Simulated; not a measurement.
## Pt(100) / 1 layer Rh(100) / Pt(100): conductance against the span of the transmission's k-mesh

Aim: how far does the span of the transmission's k-mesh move the conductance of Pt(100) / 1 layer Rh(100) / Pt(100), and what does each rung cost?

Main program and level: unnamed code; plane-wave DFT, PBE, PAW files; ballistic transport by layer matching (Landauer), zero bias.

### 1. The starting structure

The cell holds 10 atoms: 9 Pt and 1 Rh. Its edges and angles: a = 2.773 Å, b = 2.773 Å, c = 19.436 Å, α = 90.0°, β = 90.0°, γ = 90.0°. It derives from Pt and Rh. Regions: lead, 9 atoms (9 Pt); films, 1 atom (1 Rh). The structure is stacked along c, and the current runs across the ab planes.

### 2. Rung 1

This rung of a ladder sets the span of the transmission's k-mesh to 10 Å, coarser than advised. Energies from -0.27 to 0.27 eV in steps of 0.036 eV cover the slope of the Fermi function at 300 K, so the program can form a conductance.

Input file input.yaml:

```yaml
crystal:
  lattice:
    - [2.7731313745, 0.0, 0.0]
    - [0.0, 2.7731313745, 0.0]
    - [0.0, 0.0, 19.4362846195]
  atoms:
    - { symbol: Pt, position: [0.0, 0.0, 0.0504443117] }
    - { symbol: Pt, position: [0.5, 0.5, 0.1513329352] }
    - { symbol: Pt, position: [0.0, 0.0, 0.2522215586] }
    - { symbol: Pt, position: [0.5, 0.5, 0.353110182] }
    - { symbol: Rh, position: [0.0, 0.0, 0.4495556883] }
    - { symbol: Pt, position: [0.5, 0.5, 0.5460011945] }
    - { symbol: Pt, position: [0.0, 0.0, 0.646889818] }
    - { symbol: Pt, position: [0.5, 0.5, 0.7477784414] }
    - { symbol: Pt, position: [0.0, 0.0, 0.8486670648] }
    - { symbol: Pt, position: [0.5, 0.5, 0.9495556883] }
kpoints:
  mp_grid: { grid: [11, 11, 2] }
hamiltonian:
  xc: pbe
scf:
  occupations: { method: fermi_dirac, width: 0.1 }
output:
  transmission: { leads: [[0, 1]], kmesh: [4, 4], e_range: [-0.27, 0.27], de: 0.036 }
```

Command:

```sh
$ dft run input.yaml --threads 4 --pin off --max-ram 8192MiB --backend cpu --events-out ev --progress --plain --runs-dir out
```

Numbers of over 12 decimals in the logs are rounded to 6 here.

The log of the run:

```text
Engine: dft, x86_64-unknown-linux-gnu
Pseudopotentials: kind: paw
Pseudopotential: Pt, paw, valence charge 18, recommended cutoff 420 eV (normal), Pt.paw
Pseudopotential: Rh, paw, valence charge 17, recommended cutoff 420 eV (normal), Rh.paw
Functional definition: PBE
  parameter kappa = 0.804
  parameter beta = 0.066725
  exchange = pbe_x(kappa = kappa, mu = beta*pi^2/3)
  correlation = pbe_c(beta = beta)
Crystal: 10 atoms, lattice volume = 149.470 Å³
Basis set: ecut = 420 eV, 2965 PW (Γ)
Bands: 108, of which v1, the nominal top of the filled ones, is band 90 counted from 1 (89 counted from 0)
Symmetry: 16 space group operations
Space group: P4/mmm (ITA 123), of the structure as read, at distance tolerance 5.3e-5 Å
k-points: 42 of 242
Non-local potential: Pt, projectors of the file, l = 0: 3, l = 1: 2, l = 2: 2, l = 3: 1
Non-local potential: Rh, projectors of the file, l = 0: 3, l = 1: 2, l = 2: 2, l = 3: 1
PAW form: soft (Blöchl's): semilocal exchange-correlation on the pseudo side does not see the compensation charge
PAW one-centre angular grid: Pt, 590 points (default); XC on 64 Gauss nodes
PAW one-centre angular grid: Rh, 590 points (default); XC on 64 Gauss nodes
Initial density: superposition of atomic densities (neutral atoms: chi_scale 0, normalization atom), corrected by the library's trained network
Initial wavefunctions: pseudopotential atomic-orbital guess
Functional: x = pbe(κ = 0.804, μ = 0.219515), c = pbe(β = 0.066725)
SCF iter   1: F=—  HF=-119110.219078 eV  |F-HF|=—  |Δ(HF+E_count)|=         —  Δρ=1.34e-2  dr2=5.45e0  ethr=1.77e-3  ⟨swp⟩=5.1  Hψ=14899  notcnv=0  defer=159
preconditioner: auto → Kerker (q_TF=auto, 2.812 Å⁻¹)  [metal: Δε(μ)=0.003 eV  Ē_g=8.681 eV  σ=0.100 eV  W_gap=0.01  n_scr=60 (ndim 8)  ℏωp=30.2 eV  f_vac=0.000  D(μ)=16.83/eV (n_scr^D=202)]
SCF iter   2: F=—  HF=-119110.207537 eV  |F-HF|=—  |Δ(HF+E_count)|=   1.15e-2  Δρ=6.17e-3  dr2=1.61e0  ethr=1.77e-3  ⟨swp⟩=1.0  Hψ=5250  notcnv=0  defer=159
SCF iter   3: F=—  HF=-119110.200881 eV  |F-HF|=—  |Δ(HF+E_count)|=   6.66e-3  Δρ=9.22e-4  dr2=7.35e-2  ethr=8.98e-4  ⟨swp⟩=1.0  Hψ=4296  notcnv=0  defer=168
SCF iter   4: F=—  HF=-119110.199751 eV  |F-HF|=—  |Δ(HF+E_count)|=   1.13e-3  Δρ=2.82e-4  dr2=4.22e-3  ethr=4.11e-5  ⟨swp⟩=1.0  Hψ=4296  notcnv=0  defer=168
SCF iter   5: F=—  HF=-119110.199709 eV  |F-HF|=—  |Δ(HF+E_count)|=   4.26e-5  Δρ=9.35e-5  dr2=4.50e-5  ethr=2.36e-6  ⟨swp⟩=1.0  Hψ=4296  notcnv=0  defer=168
SCF iter   6: F=—  HF=-119110.199686 eV  |F-HF|=—  |Δ(HF+E_count)|=   2.26e-5  Δρ=2.98e-5  dr2=9.01e-6  ethr=2.51e-8  ⟨swp⟩=1.4  Hψ=4348  notcnv=0  defer=168
SCF iter   7: F=—  HF=-119110.199686 eV  |F-HF|=—  |Δ(HF+E_count)|=   4.37e-8  Δρ=5.57e-6  dr2=1.56e-7  ethr=5.03e-9  ⟨swp⟩=1.0  Hψ=4296  notcnv=0  defer=168
SCF iter   8: F=—  HF=-119110.199686 eV  |F-HF|=—  |Δ(HF+E_count)|=   1.28e-9  Δρ=2.64e-6  dr2=1.35e-7  ethr=5.59e-11  ⟨swp⟩=7.3  Hψ=11384  notcnv=0
SCF iter   9: F=-119110.199686 eV  HF=-119110.199686 eV  |F-HF|=4.31e-9  |Δ(HF+E_count)|=   1.06e-9  Δρ=4.80e-7  dr2=4.44e-9  ethr=5.59e-11  ⟨swp⟩=1.0  Hψ=9000  notcnv=0
SCF 1 converged in 9 iterations: F = -119110.199686 eV  dr2 = 4.44e-9
  greatest PAW one-centre occupation: 1.000 electrons in one spin orbital (limit 2), on the Pt atom at site 5 (counted from 0), in its partial waves of l = 0
transmission: 27 of 222 steps passed
transmission: 48 of 222 steps passed
[...]
transmission: 222 of 222 steps passed
SCF converged after 9 iterations
Free energy (F): -119110.199686 eV
Harris-Foulkes:  -119110.199686 eV  (|F-HF|=4.31e-9)
Internal energy: -119109.639159 eV  (E = F + TS)
E sigma→0 (E₀):  -119109.919423 eV
Entropy (-TS):   -0.560527 eV (-56.053 meV/atom)
Fermi energy:    23.327258 eV
--- Per-component energies (eV) ---
  E_band       = -1240.208340
  E_kinetic    = 6319.321230
  E_local      = -14721.032129  (includes V_loc(G=0)·N_el)
  E_nonlocal   = 2152.629328
  E_hartree    = 5443.007883
  E_xc         = -2581.665310
  E_vxc        = -3009.267771  (∫ρ·V_xc dr)
  E_paw        = -88673.198595  (= ΣΔE_a)
  E_vpaw       = -2867.877594  (= ΣTr[D̂ρ^β])
  E_aug_tail   = 0.002642  (compensation charges beyond the density's cutoff)
  E_ewald      = -27048.704209
  E_smearing   = -0.560527  (= −TS)
  E_closure    = -0.000000  (closes the sum)
  Σ components = -119110.199686   (vs F -119110.199686, Δ=0.00e0)
--- Band table (eV; the first three rows and the last of 42) ---
  k-point 0: bands = [... 86 lower, 22.6631, 22.7845, 23.1353, 23.1455, 23.1455, 23.2401, 23.2508, 23.2661, ... 14 higher]
  k-point 1: bands = [... 86 lower, 22.4841, 22.5101, 22.6345, 22.6345, 22.9136, 23.0434, 23.2831, 23.4312, ... 14 higher]
  k-point 2: bands = [... 86 lower, 22.5365, 22.5385, 22.5980, 22.6271, 22.8248, 22.9337, 22.9745, 23.1829, ... 14 higher]
  k-point 41: bands = [... 86 lower, 23.6828, 23.7008, 23.7979, 23.8977, 25.5555, 25.6201, 26.5623, 26.6250, ... 14 higher]
--- Transmission ---
  basis      : 69 plane waves across, 37 finite elements along
  points     : 6, standing for a mesh of 4 x 4
  filling    : by the input's occupations and mesh, since the crystals that have channels conduct as metals do. If one of these is a semiconductor, that mesh has misplaced its level
  energies   : 16 from -0.270000 to 0.270000 eV about the Fermi level, 0.036000 eV apart; the leads are filled to 0.000000 eV, and channels, transmission and decay are at 0.018000 eV
  crystal 0  : Pt1, at the sites [0, 1], period 1.9609 Å, over 17.65 Å; its Hamiltonian steps by up to 8.2 meV
    offset         : up to 0.0000 Å between an atom of the period and one for which it stands
    filled         : 80.5 meV under the level at which it is neutral
    channels       : 2.812500e0 a spin
    conductance    : 2.9250e15 S/m² at 300 K; may be off by some 0.0 % by where its bands' edges are placed, 34.6 % from the k-mesh, 4.3 % from the distance to neutral
  junction   : crystal 0 to crystal 0, -0.70 to 16.78 Å
    transmission   : 2.088207e0 a spin
    conductance    : 2.1933e15 S/m² at 300 K (1.7494e15 on every other point, 2.1936e15 on every other energy)
    error estimate : 0.0 % from the energy spacing and 0.0 % from band edges of the leads and from resonances (wavevectors taken as independent; lower de), 40.8 % from the k-mesh, 2.6 % from the steps of its leads' Hamiltonians or their offsets (lay more layers), 2.7 % from the distance to neutral
    resistance     : 1.1426e-4 Ω µm² beyond half of each lead's own
```

Elapsed: 4.4 s, on 4 threads of AMD EPYC 9R45, shared host; peak memory 0.93 GiB; 16 s of CPU time.

The run finished; it serves as a test, and its numbers are not taken as the result.

### 3. Rung 2

This rung of a ladder sets the span of the transmission's k-mesh to 20 Å, coarser than advised.

input.yaml: that of step 2 with these lines changed.

```diff
@@ -23,2 +23,2 @@
 output:
-  transmission: { leads: [[0, 1]], kmesh: [4, 4], e_range: [-0.27, 0.27], de: 0.036 }
+  transmission: { leads: [[0, 1]], kmesh: [8, 8], e_range: [-0.27, 0.27], de: 0.036 }
```

The log of the run:

```text
[...]
Crystal: 10 atoms, lattice volume = 149.470 Å³
Basis set: ecut = 420 eV, 2965 PW (Γ)
Bands: 108, of which v1, the nominal top of the filled ones, is band 90 counted from 1 (89 counted from 0)
Symmetry: 16 space group operations
[...]
k-points: 42 of 242
[...]
SCF iter   1: F=—  HF=-119110.219078 eV  |F-HF|=—  |Δ(HF+E_count)|=         —  Δρ=1.34e-2  dr2=5.45e0  ethr=1.77e-3  ⟨swp⟩=5.1  Hψ=14899  notcnv=0  defer=159
[...]
SCF iter   9: F=-119110.199686 eV  HF=-119110.199686 eV  |F-HF|=4.31e-9  |Δ(HF+E_count)|=   1.06e-9  Δρ=4.80e-7  dr2=4.44e-9  ethr=5.59e-11  ⟨swp⟩=1.0  Hψ=9000  notcnv=0
SCF 1 converged in 9 iterations: F = -119110.199686 eV  dr2 = 4.44e-9
[...]
transmission: 56 of 555 steps passed
transmission: 111 of 555 steps passed
[...]
transmission: 555 of 555 steps passed
SCF converged after 9 iterations
Free energy (F): -119110.199686 eV
[...]
Internal energy: -119109.639159 eV  (E = F + TS)
E sigma→0 (E₀):  -119109.919423 eV
Entropy (-TS):   -0.560527 eV (-56.053 meV/atom)
Fermi energy:    23.327258 eV
[...]
--- Band table (eV; the first three rows and the last of 42) ---
  k-point 0: bands = [... 86 lower, 22.6631, 22.7845, 23.1353, 23.1455, 23.1455, 23.2401, 23.2508, 23.2661, ... 14 higher]
  k-point 1: bands = [... 86 lower, 22.4841, 22.5101, 22.6345, 22.6345, 22.9136, 23.0434, 23.2831, 23.4312, ... 14 higher]
  k-point 2: bands = [... 86 lower, 22.5365, 22.5385, 22.5980, 22.6271, 22.8248, 22.9337, 22.9745, 23.1829, ... 14 higher]
  k-point 41: bands = [... 86 lower, 23.6828, 23.7008, 23.7979, 23.8977, 25.5555, 25.6201, 26.5623, 26.6250, ... 14 higher]
--- Transmission ---
  basis      : 69 plane waves across, 37 finite elements along
  points     : 15, standing for a mesh of 8 x 8
[...]
filled         : 6.6 meV over the level at which it is neutral
    channels       : 2.203125e0 a spin
[...]
slowest decay  : 0.0741 /Å at (0.5000, 0.3750)
  junction   : crystal 0 to crystal 0, -0.70 to 16.78 Å
    transmission   : 1.747445e0 a spin
[...]
resistance     : 1.4741e-4 Ω µm² beyond half of each lead's own
```

Run time: 6.2 s. Hardware: 4 threads; peak memory 0.94 GiB; 22 s of CPU time.

The run finished; it serves as a test, and its numbers are not taken as the result.

### 4. Rung 3

This rung of a ladder sets the span of the transmission's k-mesh to 35 Å.

input.yaml: that of step 3 with these lines changed.

```diff
@@ -23,2 +23,6 @@
 output:
-  transmission: { leads: [[0, 1]], kmesh: [8, 8], e_range: [-0.27, 0.27], de: 0.036 }
+  transmission:
+    leads: [[0, 1]]
+    kmesh: [14, 14]
+    e_range: [-0.27, 0.27]
+    de: 0.036
```

The log of the run:

```text
[...]
Crystal: 10 atoms, lattice volume = 149.470 Å³
Basis set: ecut = 420 eV, 2965 PW (Γ)
Bands: 108, of which v1, the nominal top of the filled ones, is band 90 counted from 1 (89 counted from 0)
Symmetry: 16 space group operations
[...]
k-points: 42 of 242
[...]
SCF iter   1: F=—  HF=-119110.219078 eV  |F-HF|=—  |Δ(HF+E_count)|=         —  Δρ=1.34e-2  dr2=5.45e0  ethr=1.77e-3  ⟨swp⟩=5.1  Hψ=14899  notcnv=0  defer=159
[...]
SCF iter   9: F=-119110.199686 eV  HF=-119110.199686 eV  |F-HF|=4.31e-9  |Δ(HF+E_count)|=   1.06e-9  Δρ=4.80e-7  dr2=4.44e-9  ethr=5.59e-11  ⟨swp⟩=1.0  Hψ=9000  notcnv=0
SCF 1 converged in 9 iterations: F = -119110.199686 eV  dr2 = 4.44e-9
[...]
transmission: 138 of 1332 steps passed
transmission: 270 of 1332 steps passed
[...]
transmission: 1332 of 1332 steps passed
SCF converged after 9 iterations
Free energy (F): -119110.199686 eV
[...]
Internal energy: -119109.639159 eV  (E = F + TS)
E sigma→0 (E₀):  -119109.919423 eV
Entropy (-TS):   -0.560527 eV (-56.053 meV/atom)
Fermi energy:    23.327258 eV
[...]
--- Band table (eV; the first three rows and the last of 42) ---
  k-point 0: bands = [... 86 lower, 22.6631, 22.7845, 23.1353, 23.1455, 23.1455, 23.2401, 23.2508, 23.2661, ... 14 higher]
  k-point 1: bands = [... 86 lower, 22.4841, 22.5101, 22.6345, 22.6345, 22.9136, 23.0434, 23.2831, 23.4312, ... 14 higher]
  k-point 2: bands = [... 86 lower, 22.5365, 22.5385, 22.5980, 22.6271, 22.8248, 22.9337, 22.9745, 23.1829, ... 14 higher]
  k-point 41: bands = [... 86 lower, 23.6828, 23.7008, 23.7979, 23.8977, 25.5555, 25.6201, 26.5623, 26.6250, ... 14 higher]
--- Transmission ---
  basis      : 69 plane waves across, 37 finite elements along
  points     : 36, standing for a mesh of 14 x 14
[...]
filled         : 11.4 meV over the level at which it is neutral
    channels       : 2.005102e0 a spin
[...]
slowest decay  : 0.0366 /Å at (0.4286, 0.1429)
  junction   : crystal 0 to crystal 0, -0.70 to 16.78 Å
    transmission   : 1.507697e0 a spin
[...]
resistance     : 1.5434e-4 Ω µm² beyond half of each lead's own
```

Elapsed: 11 s, on 4 threads; peak memory 0.94 GiB.

Numbers from this step:

* free energy: -119110.1997 eV
* energy at zero smearing: -119109.9194 eV
* Fermi energy: 23.33 eV
* cell area: 7.690 Å²
* step of the lead's potential: 8.2 meV
* ballistic conductance of the lead: 2.06e15 S/m²
* estimated errors of the lead's conductance: 0, 14.2, 1.9 % (band edges, k-mesh, distance from neutral)
* lead conductance per cell: 2.044 G₀
* conductance of the junction: 1.56e15 S/m²
* junction conductance per cell: 1.551 G₀
* estimated errors of the junction's conductance: 0.6, 0.8, 13.8, 9.9, 1.7 % (energy step, band edges, k-mesh, leads' steps, distance from neutral)
* area resistance that the stack adds (contact term taken off, spin by spin): 0.1543 fΩ m²

Per spin. Table of transmission, zone mean by energy, zero at the Fermi level:

```csv
energy (eV),"transmission, zone mean"
-0.270,1.82
-0.234,1.89
-0.198,1.89
-0.162,1.89
-0.126,1.93
-0.090,1.85
-0.054,1.63
-0.018,1.58
0.018,1.51
0.054,1.44
0.090,1.28
0.126,1.15
0.162,1.04
0.198,1.03
0.234,1.07
0.270,1.04
```

The lead's potential steps by 8.2 meV from period to period, small in itself. The program estimates the junction's conductance to 14 % from the k-mesh, 1.7 % from the leads' distance from neutral and 9.9 % from their steps.

### 5. Rung 4

This rung of a ladder sets the span of the transmission's k-mesh to 60 Å.

input.yaml: that of step 4 with these lines changed.

```diff
@@ -25,3 +25,3 @@
     leads: [[0, 1]]
-    kmesh: [14, 14]
+    kmesh: [22, 22]
     e_range: [-0.27, 0.27]
```

The log of the run:

```text
[...]
Crystal: 10 atoms, lattice volume = 149.470 Å³
Basis set: ecut = 420 eV, 2965 PW (Γ)
Bands: 108, of which v1, the nominal top of the filled ones, is band 90 counted from 1 (89 counted from 0)
Symmetry: 16 space group operations
[...]
k-points: 42 of 242
[...]
--- Transmission ---
  basis      : 69 plane waves across, 37 finite elements along
  points     : 78, standing for a mesh of 22 x 22
[...]
filled         : 13.2 meV over the level at which it is neutral
    channels       : 1.969008e0 a spin
[...]
slowest decay  : 0.0266 /Å at (0.4545, 0.4091)
  junction   : crystal 0 to crystal 0, -0.70 to 16.78 Å
    transmission   : 1.462292e0 a spin
[...]
resistance     : 1.6578e-4 Ω µm² beyond half of each lead's own
[key lines of the parts left out:]
SCF converged after 9 iterations
Free energy (F): -119110.199686 eV
Fermi energy:    23.327258 eV
```

The job ended after 21 s (4 threads; peak memory 0.94 GiB; 71 s of CPU time).

This step gave:

| Item | Value |
| --- | --- |
| ballistic conductance of the lead | 2.08e15 S/m² |
| estimated errors of the lead's conductance | 0, 7.4, 2.6 % (band edges, k-mesh, distance from neutral) |
| lead conductance per cell | 2.063 G₀ |
| conductance of the junction | 1.55e15 S/m² |
| junction conductance per cell | 1.534 G₀ |
| estimated errors of the junction's conductance | 0, 0.4, 7.8, 6.6, 2.8 % (energy step, band edges, k-mesh, leads' steps, distance from neutral) |
| area resistance that the stack adds (contact term taken off, spin by spin) | 0.1658 fΩ m² |

Per spin. The transmission, zone mean by energy, zero at the Fermi level:

```csv
energy (eV),"transmission, zone mean"
-0.270,1.92
-0.234,1.91
-0.198,1.90
-0.162,1.89
-0.126,1.84
-0.090,1.77
-0.054,1.75
-0.018,1.62
0.018,1.46
0.054,1.35
0.090,1.31
0.126,1.20
0.162,1.14
0.198,1.06
0.234,1.03
0.270,1.02
```

The conductance of the junction is 1.5e15 S/m², 1.1 % under the 1.6e15 S/m² of the last finished run, within the error estimates, leads' steps apart, of 14 and 7.8 %.

[end of part 1 of 2]

[Logs are printed without paths, hosts, clocks, repeated set-up lines and the standing remarks that a program may print on its own settings, such as how far it seeks lower states.]

[Hosts, paths, dates, database ids (printed as entryN), source tags and the programs' standing remarks are cut or masked in the printed files.]
